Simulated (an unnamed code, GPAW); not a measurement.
**Cutoff, mesh and smearing for S/Cu(111)**

How do cutoff, mesh, smearing and the dipole layer change the work function of S/Cu(111)?

Program: GPAW 26.7.0 and the unnamed code. Level of theory: unnamed-code plane waves; slab in vacuum with a dipole correction, relaxation; PAW set soft_1, in the first sound run; inputs show where later runs differ. Results are calculated unless marked as measured.

Report form: the programs' logs are mostly left out.

## (1) The structure

The cell holds 18 atoms: 16 Cu and 2 S. Cell: a = 5.105 Å, b = 5.105 Å, c = 26.258 Å, α = 90.0°, β = 90.0°, γ = 60.0°. Vacuum lies along c.

## (2) Relaxing the atoms

The atoms are relaxed first, since the surface dipole, and with it the work function, follows the positions of the outer layers. The lowest 8 atoms are held at bulk positions and keep their forces.

input.yaml

```yaml
crystal:
  lattice:
    - [5.1053109602, 0.0, 0.0]
    - [2.5526554801, 4.4213289857, 0.0]
    - [0.0, 0.0, 26.2578506876]
  atoms:
    - { symbol: Cu, position: [0.0, 0.0, 0.3427546339] }
    - { symbol: Cu, position: [0.1666666666, 0.1666666666, 0.4221303032] }
    - { symbol: Cu, position: [0.3333333334, 0.3333333334, 0.5015059725] }
    - { symbol: Cu, position: [0.0, 0.0, 0.5808816417] }
    - { symbol: Cu, position: [0.0, 0.5, 0.3427546339] }
    - { symbol: Cu, position: [0.1666666666, 0.6666666667, 0.4221303032] }
    - { symbol: Cu, position: [0.3333333334, 0.8333333334, 0.5015059725] }
    - { symbol: Cu, position: [0.0, 0.5, 0.5808816417] }
    - { symbol: Cu, position: [0.5, 0.0, 0.3427546339] }
    - { symbol: Cu, position: [0.6666666666, 0.1666666666, 0.4221303032] }
    - { symbol: Cu, position: [0.8333333334, 0.3333333334, 0.5015059725] }
    - { symbol: Cu, position: [0.5, 0.0, 0.5808816417] }
    - { symbol: Cu, position: [0.5, 0.5, 0.3427546339] }
    - { symbol: Cu, position: [0.6666666666, 0.6666666667, 0.4221303032] }
    - { symbol: Cu, position: [0.8333333333, 0.8333333334, 0.5015059725] }
    - { symbol: Cu, position: [0.5, 0.5, 0.5808816417] }
    - { symbol: S, position: [0.3333333333, 0.3333333333, 0.6572453661] }
    - { symbol: S, position: [0.8333333333, 0.3333333333, 0.6572453661] }
kpoints:
  mp_grid: { grid: [7, 7, 1] }
hamiltonian:
  xc: pbe
  pseudopotentials: { kind: paw, paw: { folder: soft_1 } }
scf:
  occupations: { method: fermi_dirac, width: 0.1 }
efield:
  axis: 3
  dipole_correction: true
  ramp_width: 0.05
relax:
  f_tol: 0.02
  max_steps: 60
  constraints: [{ sites: [0, 1, 4, 5, 8, 9, 12, 13] }]
output:
  write_potential: true
  write_density: true
  volumetric_format: npy
```

Run with:

```sh
> dft run input.yaml --threads 4 --pin off --max-ram 8192MiB --backend cpu --events-out ev --progress --plain --runs-dir out
```

Wall time 3.2 min (4 threads of Intel Xeon 6975P-C (Granite Rapids), shared host); peak memory 3 GiB.

The steps of the relaxation:

| step | energy less that of the first step (eV) | largest force component (eV/Å) |
| --- | --- | --- |
| 1 | 0.0000 | 1.2023 |
| 2 | -0.2160 | 0.8347 |
| 3 | -0.3253 | 0.5007 |
| 4 | -0.3360 | 0.3862 |
| 5 | -0.3659 | 0.0386 |
| 6 | -0.3659 | 0.0385 |
| 7 | -0.3666 | 0.0020 |

The run keeps the 4 symmetry operations that it works with, so distortions that break them were not tested.

The atoms that moved most (Å):

| atom | dx | dy | dz | length |
| --- | --- | --- | --- | --- |
| S18 | 0.000 | -0.172 | -0.207 | 0.270 |
| S17 | 0.000 | -0.172 | -0.207 | 0.270 |
| Cu8 | 0.000 | 0.026 | 0.062 | 0.067 |
| Cu16 | 0.000 | 0.026 | 0.062 | 0.067 |
| Cu12 | 0.000 | -0.026 | -0.015 | 0.030 |
| Cu4 | 0.000 | -0.026 | -0.015 | 0.030 |
| Cu7 | 0.000 | -0.006 | 0.014 | 0.016 |
| Cu15 | 0.000 | -0.006 | 0.014 | 0.016 |

The relaxed structure:

```
Cu S
1.0
     5.10531    0.00000    0.00000
     2.55266    4.42133    0.00000
     0.00000    0.00000   26.25785
Cu S
16 2
Direct
  0.00000 0.00000 0.34275
  0.16667 0.16667 0.42213
  0.33264 0.33472 0.50146
  0.00295 0.99410 0.58031
  0.00000 0.50000 0.34275
  0.16667 0.66667 0.42213
  0.33402 0.83195 0.50205
  0.99701 0.50598 0.58324
  0.50000 0.00000 0.34275
  0.66667 0.16667 0.42213
  0.83264 0.33472 0.50146
  0.50295 0.99410 0.58031
  0.50000 0.50000 0.34275
  0.66667 0.66667 0.42213
  0.83402 0.83195 0.50205
  0.49701 0.50598 0.58324
  0.35281 0.29438 0.64935
  0.85281 0.29438 0.64935
```

This step gave:

```yaml
free_energy: -107804.6026 eV
smearing_term_ts: 0.2457 eV
symmetry_operations: 4
upper_work_function: 5.453 eV
lower_work_function: 4.814 eV
dipole_along_the_normal: -0.07975 e·Å
dipole_field: -0.02435 V/Å
vacuum_level_above: 7.919 eV
vacuum_level_below: 7.280 eV
```

The electrostatic potential energy of an electron (with the applied field's), less the Fermi level, planar mean by z:

| z (Å) | electrostatic potential energy of an electron (with the applied field's), less the Fermi level, planar mean (eV) |
| --- | --- |
| 0.0 | 5.13 |
| 0.5 | 4.89 |
| 1.0 | 4.81 |
| 1.5 | 4.81 |
| 2.0 | 4.81 |
| 2.5 | 4.81 |
| 3.0 | 4.81 |
| 3.5 | 4.81 |
| 4.0 | 4.81 |
| 4.5 | 4.81 |
| 5.0 | 4.81 |
| 5.5 | 4.81 |
| 6.0 | 4.79 |
| 6.5 | 4.74 |
| 7.0 | 4.57 |
| 7.5 | 3.90 |
| 8.0 | 1.51 |
| 8.5 | -9.96 |
| 9.0 | -19.6 |
| 9.5 | -10.0 |
| 10.0 | -0.181 |
| 10.5 | -7.65 |
| 11.0 | -19.5 |
| 11.5 | -12.8 |
| 12.0 | -0.620 |
| 12.5 | -5.04 |
| 13.0 | -18.5 |
| 13.5 | -15.2 |
| 14.0 | -1.57 |
| 14.5 | -2.74 |
| 15.0 | -16.6 |
| 15.5 | -17.8 |
| 16.0 | -4.41 |
| 16.5 | -2.78 |
| 17.0 | -5.22 |
| 17.5 | -2.50 |
| 18.0 | 3.51 |
| 18.5 | 5.07 |
| 19.0 | 5.38 |
| 19.5 | 5.44 |
| 20.0 | 5.45 |
| 20.5 | 5.45 |
| 21.0 | 5.45 |
| 21.5 | 5.45 |
| 22.0 | 5.45 |
| 22.5 | 5.45 |
| 23.0 | 5.45 |
| 23.5 | 5.45 |
| 24.0 | 5.45 |
| 24.5 | 5.45 |
| 25.0 | 5.45 |
| 25.5 | 5.45 |
| 26.0 | 5.26 |

Table of valence density, planar mean by z:

| z (Å) | valence density, planar mean (e/Å³) |
| --- | --- |
| 5.5 | 2.1e-4 |
| 6.0 | 6.9e-4 |
| 6.5 | 0.00253 |
| 7.0 | 0.00897 |
| 7.5 | 0.0334 |
| 8.0 | 0.125 |
| 8.5 | 0.928 |
| 9.0 | 4.70 |
| 9.5 | 0.923 |
| 10.0 | 0.250 |
| 10.5 | 0.614 |
| 11.0 | 4.41 |
| 11.5 | 1.40 |
| 12.0 | 0.262 |
| 12.5 | 0.454 |
| 13.0 | 3.69 |
| 13.5 | 2.16 |
| 14.0 | 0.293 |
| 14.5 | 0.341 |
| 15.0 | 2.64 |
| 15.5 | 3.20 |
| 16.0 | 0.419 |
| 16.5 | 0.324 |
| 17.0 | 0.330 |
| 17.5 | 0.283 |
| 18.0 | 0.105 |
| 18.5 | 0.0222 |
| 19.0 | 0.00439 |
| 19.5 | 9.0e-4 |
| 20.0 | 1.2e-4 |

The relaxation lowered the energy of the cell by 0.367 eV.

## (3) Plane waves, PBE

With the geometry fixed, the planar mean of the potential gives the vacuum level on each side.

This step: GPAW, PAW setups; slab in vacuum (GPAW 26.7.0).

run.py

```python
import json
import numpy as np
from ase import Atoms
from gpaw import GPAW, PW

slab = Atoms(
    ['Cu', 'Cu', 'Cu', 'Cu', 'Cu', 'Cu', 'Cu', 'Cu', 'Cu', 'Cu', 'Cu', 'Cu', 'Cu', 'Cu', 'Cu', 'Cu', 'S', 'S'],
    positions=[
        [-0.00000, 0.00000, 9.00000],
        [1.27633, 0.73689, 11.08423],
        [2.55266, 1.47989, 13.16720],
        [-0.00000, -0.02607, 15.23775],
        [1.27633, 2.21066, 9.00000],
        [2.55266, 2.94755, 11.08423],
        [3.82898, 3.67833, 13.18287],
        [1.27633, 2.23713, 15.31456],
        [2.55266, 0.00000, 9.00000],
        [3.82898, 0.73689, 11.08423],
        [5.10531, 1.47989, 13.16720],
        [2.55266, -0.02607, 15.23775],
        [3.82898, 2.21066, 9.00000],
        [5.10531, 2.94755, 11.08423],
        [6.38164, 3.67833, 13.18287],
        [3.82898, 2.23713, 15.31456],
        [2.55266, 1.30154, 17.05047],
        [5.10531, 1.30154, 17.05047]],
    cell=[[5.10531, 0.0, 0.0], [2.55266, 4.42133, 0.0], [0.0, 0.0, 26.25785]],
    pbc=[True, True, False])

slab.calc = GPAW(mode=PW(400), xc='PBE', kpts={'size': (7, 7, 1), 'gamma': True},
                 occupations={'name': 'fermi-dirac', 'width': 0.1}, nbands='160%',
                 convergence={'density': 1e-05}, maxiter=200,
                 poissonsolver={'dipolelayer': 'xy'},
                 symmetry={'tolerance': 1e-3}, txt='slab.txt')
result = {}
energy = slab.get_potential_energy()
fermi = slab.calc.get_fermi_level()
v = slab.calc.get_electrostatic_potential().mean((0, 1)) - fermi
n = slab.calc.get_pseudo_density().mean((0, 1))
L = slab.cell[2, 2]
z = np.arange(len(v)) * L / len(v)
low, high = slab.positions[:, 2].min(), slab.positions[:, 2].max()
below, above = np.interp([low - 6.8, high + 6.8], z, v)
slopes = [np.interp(x, z, np.gradient(v, z)) for x in (low - 6.8, high + 6.8)]
eps = np.array([[slab.calc.get_eigenvalues(k, s) for k in range(len(slab.calc.get_ibz_k_points()))]
                for s in range(slab.calc.get_number_of_spins())]) - fermi
top, bottom = eps[eps < 0].max(), eps[eps > 0].min()
dipole = slab.get_dipole_moment()[2]
print(f'energy {energy:.4f} eV, Fermi level {fermi:.4f} eV, dipole {dipole:.5f} e A')
print(f'potential 6.8 A off the faces, from the Fermi level: lower {below:.4f} eV, upper {above:.4f} eV')
print(f'slope of the potential there: lower {slopes[0]:.5f}, upper {slopes[1]:.5f} eV/A')
print(f'nearest levels on the mesh: {top:.4f} and {bottom:.4f} eV')
print('magnetic moment', round(slab.get_magnetic_moment(), 3))
result.update(energy=energy, fermi=fermi, dipole=dipole, below=below, above=above, slopes=slopes, edges=[top, bottom],
              z=z.tolist(), v=v.tolist(), n=n.tolist(), positions=slab.positions.tolist(),
              forces=slab.get_forces(apply_constraint=False).tolist(), moments=slab.get_magnetic_moments().tolist())
json.dump(result, open('result.json', 'w'))
```

Run with:

```sh
> OMP_NUM_THREADS=1 OPENBLAS_NUM_THREADS=1 python run.py
```

Numbers from this step:

* dipole along the normal: -0.08215 e·Å
* levels nearest the Fermi level on the mesh: -0.01629, 0.006729 eV from the Fermi level
* upper work function: 5.463 eV
* lower work function: 4.800 eV

The electrostatic potential energy of an electron (without an applied field's), less the Fermi level, planar mean oscillates, so the rows of the table below give means over windows of 2.1 Å about each position, cut where the curve ends. Its maxima inside the range that stand out by 2 % of the span (Å: eV): 10.1: -0.0347, 12.1: -0.00145, 14.2: 0.0776, 16.3: -1.10. Its minima: 9.0: -18.9, 11.1: -19.0, 13.1: -18.9, 15.2: -19.0, 17.0: -13.1.

Table of electrostatic potential energy of an electron (without an applied field's), less the Fermi level, planar mean by z; means over each step:

| z (Å) | electrostatic potential energy of an electron (without an applied field's), less the Fermi level, planar mean (eV) |
| --- | --- |
| 1.05 | 4.83 |
| 3.15 | 4.80 |
| 5.25 | 4.79 |
| 7.35 | 3.11 |
| 9.45 | -7.94 |
| 11.55 | -8.04 |
| 13.65 | -7.96 |
| 15.75 | -8.84 |
| 17.85 | -1.01 |
| 19.95 | 5.45 |
| 22.05 | 5.46 |
| 24.15 | 5.46 |

The pseudo valence density, planar mean oscillates, so the rows of the table below give means over windows of 2.1 Å about each position, cut where the curve ends. Its maxima inside the range that stand out by 2 % of the span (Å: e/Å³): 9.0: 2.41, 11.1: 2.39, 13.2: 2.37, 15.3: 2.35. Its minima: 10.1: 0.241, 12.2: 0.243, 14.3: 0.242.

Table of pseudo valence density, planar mean by z; means over each step:

| z (Å) | pseudo valence density, planar mean (e/Å³) |
| --- | --- |
| 3.15 | 0 |
| 5.25 | 2.8e-4 |
| 7.35 | 0.0694 |
| 9.45 | 0.929 |
| 11.55 | 0.930 |
| 13.65 | 0.929 |
| 15.75 | 0.940 |
| 17.85 | 0.167 |
| 19.95 | 9.1e-4 |
| 22.05 | 0 |

Force by atom:

| atom | x (eV/Å) | y (eV/Å) | z (eV/Å) | size |
| --- | --- | --- | --- | --- |
| Cu1 | 0.000 | -0.029 | -0.043 | 0.052 |
| Cu2 | 0.000 | -0.012 | 0.027 | 0.030 |
| Cu3 | 0.000 | -0.003 | 0.006 | 0.006 |
| Cu4 | 0.000 | -0.032 | -0.002 | 0.032 |
| Cu5 | 0.000 | 0.034 | -0.046 | 0.057 |
| Cu6 | 0.000 | 0.009 | -0.047 | 0.048 |
| Cu7 | 0.000 | 0.001 | -0.005 | 0.005 |
| Cu8 | 0.000 | 0.028 | -0.021 | 0.035 |
| Cu9 | 0.000 | -0.029 | -0.043 | 0.052 |
| Cu10 | 0.000 | -0.012 | 0.027 | 0.030 |
| Cu11 | 0.000 | -0.003 | 0.006 | 0.006 |
| Cu12 | 0.000 | -0.032 | -0.002 | 0.032 |
| Cu13 | 0.000 | 0.034 | -0.046 | 0.057 |
| Cu14 | 0.000 | 0.009 | -0.047 | 0.048 |
| Cu15 | 0.000 | 0.001 | -0.005 | 0.005 |
| Cu16 | 0.000 | 0.028 | -0.021 | 0.035 |
| S17 | 0.000 | 0.005 | 0.131 | 0.131 |
| S18 | 0.000 | 0.005 | 0.131 | 0.131 |

The potential is flat to 1.4e-4 eV/Å where it is read, so the vacuum is wide enough. The geometry is the other program's minimum; here the largest force on a free atom is 0.13 eV/Å.

## (4) Cutoff 200

The cutoff limits how sharply the smooth valence waves can vary, which tells mostly near the atoms.

run.py: that of step 3 with these lines changed.

```diff
@@ -29,3 +29,3 @@
 
-slab.calc = GPAW(mode=PW(400), xc='PBE', kpts={'size': (7, 7, 1), 'gamma': True},
+slab.calc = GPAW(mode=PW(200), xc='PBE', kpts={'size': (7, 7, 1), 'gamma': True},
                  occupations={'name': 'fermi-dirac', 'width': 0.1}, nbands='160%',
```

The run finished. A setting was moved off its sound value on purpose, so it serves as a test and not as the result.

The fault put into the input: a cutoff under that of the base run: the energy of the cell lies 37 eV from the base value (ecut = 200).

Side by side:

| quantity | this run | sound run | difference |
| --- | --- | --- | --- |
| dipole along the normal (e·Å) | -0.097095 | -0.082153 | -0.0149 |
| upper work function (eV) | 5.6880 | 5.4627 | 0.225 |
| lower work function (eV) | 4.9076 | 4.7996 | 0.108 |

The two runs differ clearly in the dipole along the normal: -0.0971 e·Å against -0.0822 e·Å.

## (5) Cutoff 300

run.py: that of step 4 with these lines changed.

```diff
@@ -29,3 +29,3 @@
 
-slab.calc = GPAW(mode=PW(200), xc='PBE', kpts={'size': (7, 7, 1), 'gamma': True},
+slab.calc = GPAW(mode=PW(300), xc='PBE', kpts={'size': (7, 7, 1), 'gamma': True},
                  occupations={'name': 'fermi-dirac', 'width': 0.1}, nbands='160%',
```

The run finished. A setting was moved off its sound value on purpose, so it serves as a test and not as the result.

The fault put into the input: a cutoff under that of the base run: the energy of the cell lies 2.5 eV from the base value (ecut = 300).

Side by side:

| quantity | this run | sound run | difference |
| --- | --- | --- | --- |
| dipole along the normal (e·Å) | -0.078448 | -0.082153 | 0.00371 |
| upper work function (eV) | 5.4517 | 5.4627 | -0.0110 |
| lower work function (eV) | 4.8131 | 4.7996 | 0.0136 |

## (6) Cutoff 700: ecut = 700

run.py: that of step 5 with these lines changed.

```diff
@@ -29,3 +29,3 @@
 
-slab.calc = GPAW(mode=PW(300), xc='PBE', kpts={'size': (7, 7, 1), 'gamma': True},
+slab.calc = GPAW(mode=PW(700), xc='PBE', kpts={'size': (7, 7, 1), 'gamma': True},
                  occupations={'name': 'fermi-dirac', 'width': 0.1}, nbands='160%',
```

This step gave:

| Item | Value |
| --- | --- |
| dipole along the normal | -0.08288 e·Å |
| levels nearest the Fermi level on the mesh | -0.01687, 0.006866 eV from the Fermi level |
| upper work function | 5.461 eV |
| lower work function | 4.793 eV |

Table of electrostatic potential energy of an electron (without an applied field's), less the Fermi level, planar mean by z:

| z (Å) | electrostatic potential energy of an electron (without an applied field's), less the Fermi level, planar mean (eV) |
| --- | --- |
| 0.0 | 5.13 |
| 0.5 | 4.79 |
| 1.0 | 4.79 |
| 1.5 | 4.79 |
| 2.0 | 4.79 |
| 2.5 | 4.79 |
| 3.0 | 4.79 |
| 3.5 | 4.79 |
| 4.0 | 4.79 |
| 4.5 | 4.79 |
| 5.0 | 4.79 |
| 5.5 | 4.79 |
| 6.0 | 4.77 |
| 6.5 | 4.72 |
| 7.0 | 4.54 |
| 7.5 | 3.89 |
| 8.0 | 1.55 |
| 8.5 | -7.00 |
| 9.0 | -18.9 |
| 9.5 | -7.06 |
| 10.0 | -0.0475 |
| 10.5 | -5.15 |
| 11.0 | -18.5 |
| 11.5 | -9.71 |
| 12.0 | -0.328 |
| 12.5 | -3.19 |
| 13.0 | -16.8 |
| 13.5 | -12.5 |
| 14.0 | -1.01 |
| 14.5 | -1.63 |
| 15.0 | -14.2 |
| 15.5 | -15.8 |
| 16.0 | -2.94 |
| 16.5 | -2.77 |
| 17.0 | -12.9 |
| 17.5 | -3.17 |
| 18.0 | 3.51 |
| 18.5 | 5.08 |
| 19.0 | 5.39 |
| 19.5 | 5.45 |
| 20.0 | 5.46 |
| 20.5 | 5.46 |
| 21.0 | 5.46 |
| 21.5 | 5.46 |
| 22.0 | 5.46 |
| 22.5 | 5.46 |
| 23.0 | 5.46 |
| 23.5 | 5.46 |
| 24.0 | 5.46 |
| 24.5 | 5.46 |
| 25.0 | 5.46 |
| 25.5 | 5.46 |
| 26.0 | 5.36 |

Table of pseudo valence density, planar mean by z:

| z (Å) | pseudo valence density, planar mean (e/Å³) |
| --- | --- |
| 5.5 | 2.0e-4 |
| 6.0 | 7.0e-4 |
| 6.5 | 0.00251 |
| 7.0 | 0.00911 |
| 7.5 | 0.0332 |
| 8.0 | 0.126 |
| 8.5 | 0.633 |
| 9.0 | 2.32 |
| 9.5 | 0.660 |
| 10.0 | 0.247 |
| 10.5 | 0.482 |
| 11.0 | 2.28 |
| 11.5 | 0.856 |
| 12.0 | 0.256 |
| 12.5 | 0.381 |
| 13.0 | 1.92 |
| 13.5 | 1.24 |
| 14.0 | 0.290 |
| 14.5 | 0.316 |
| 15.0 | 1.47 |
| 15.5 | 1.69 |
| 16.0 | 0.373 |
| 16.5 | 0.331 |
| 17.0 | 0.300 |
| 17.5 | 0.297 |
| 18.0 | 0.104 |
| 18.5 | 0.0222 |
| 19.0 | 0.00435 |
| 19.5 | 8.7e-4 |
| 20.0 | 1.8e-4 |

Force by atom:

| atom | x (eV/Å) | y (eV/Å) | z (eV/Å) | size |
| --- | --- | --- | --- | --- |
| Cu1 | 0.000 | -0.029 | -0.051 | 0.058 |
| Cu2 | 0.000 | -0.012 | 0.026 | 0.029 |
| Cu3 | 0.000 | -0.002 | 0.006 | 0.006 |
| Cu4 | 0.000 | -0.038 | 0.000 | 0.038 |
| Cu5 | 0.000 | 0.034 | -0.053 | 0.063 |
| Cu6 | 0.000 | 0.008 | -0.049 | 0.050 |
| Cu7 | 0.000 | 0.000 | -0.002 | 0.002 |
| Cu8 | 0.000 | 0.031 | -0.015 | 0.035 |
| Cu9 | 0.000 | -0.029 | -0.051 | 0.058 |
| Cu10 | 0.000 | -0.012 | 0.026 | 0.029 |
| Cu11 | 0.000 | -0.002 | 0.006 | 0.006 |
| Cu12 | 0.000 | -0.038 | 0.000 | 0.038 |
| Cu13 | 0.000 | 0.034 | -0.053 | 0.063 |
| Cu14 | 0.000 | 0.008 | -0.049 | 0.050 |
| Cu15 | 0.000 | 0.000 | -0.002 | 0.002 |
| Cu16 | 0.000 | 0.031 | -0.015 | 0.035 |
| S17 | 0.000 | 0.007 | 0.138 | 0.138 |
| S18 | 0.000 | 0.007 | 0.138 | 0.138 |

The upper face's work function is 5.461 eV, against 5.463 eV in the first plane-wave PBE run at this geometry.

## (7) K mesh 2×2

The mesh in the plane samples the bands: a metal's Fermi level needs it dense, and band edges must lie on it.

run.py: that of step 6 with these lines changed.

```diff
@@ -29,3 +29,3 @@
 
-slab.calc = GPAW(mode=PW(700), xc='PBE', kpts={'size': (7, 7, 1), 'gamma': True},
+slab.calc = GPAW(mode=PW(400), xc='PBE', kpts={'size': (2, 2, 1), 'gamma': True},
                  occupations={'name': 'fermi-dirac', 'width': 0.1}, nbands='160%',
```

The run finished with changed settings (kpts = [2, 2]); it serves as a test.

Side by side:

| quantity | this run | sound run | difference |
| --- | --- | --- | --- |
| dipole along the normal (e·Å) | -0.087343 | -0.082153 | -0.00519 |
| upper work function (eV) | 5.7198 | 5.4627 | 0.257 |
| lower work function (eV) | 5.0148 | 4.7996 | 0.215 |

The two runs differ clearly in the dipole along the normal: -0.0873 e·Å against -0.0822 e·Å.

## (8) K mesh 4×4

run.py: that of step 7 with these lines changed.

```diff
@@ -29,3 +29,3 @@
 
-slab.calc = GPAW(mode=PW(400), xc='PBE', kpts={'size': (2, 2, 1), 'gamma': True},
+slab.calc = GPAW(mode=PW(400), xc='PBE', kpts={'size': (4, 4, 1), 'gamma': True},
                  occupations={'name': 'fermi-dirac', 'width': 0.1}, nbands='160%',
```

The run finished with changed settings (kpts = [4, 4]); it serves as a test.

The two runs compared:

| quantity | this run | sound run | difference |
| --- | --- | --- | --- |
| dipole along the normal (e·Å) | -0.098028 | -0.082153 | -0.0159 |
| upper work function (eV) | 5.5157 | 5.4627 | 0.0529 |
| lower work function (eV) | 4.7252 | 4.7996 | -0.0744 |

One result that differs is the dipole along the normal, -0.0980 e·Å against -0.0822 e·Å.

## (9) K mesh 10×10: kpts = [10, 10]

run.py: that of step 8 with these lines changed.

```diff
@@ -29,3 +29,3 @@
 
-slab.calc = GPAW(mode=PW(400), xc='PBE', kpts={'size': (4, 4, 1), 'gamma': True},
+slab.calc = GPAW(mode=PW(400), xc='PBE', kpts={'size': (10, 10, 1), 'gamma': True},
                  occupations={'name': 'fermi-dirac', 'width': 0.1}, nbands='160%',
```

This step gave:

- dipole along the normal: -0.07408 e·Å
- levels nearest the Fermi level on the mesh: -0.01072, 0.008160 eV from the Fermi level
- upper work function: 5.398 eV
- lower work function: 4.799 eV

The upper face's work function is 5.398 eV, against 5.463 eV in the first plane-wave PBE run at this geometry.

(Continued in part 2 of 2.)

[Logs are printed without paths, hosts, clocks, repeated set-up lines and the standing remarks that a program may print on its own settings, such as how far it seeks lower states.]

[Hosts, paths, dates, database ids (printed as entryN), source tags and the programs' standing remarks are cut or masked in the printed files.]
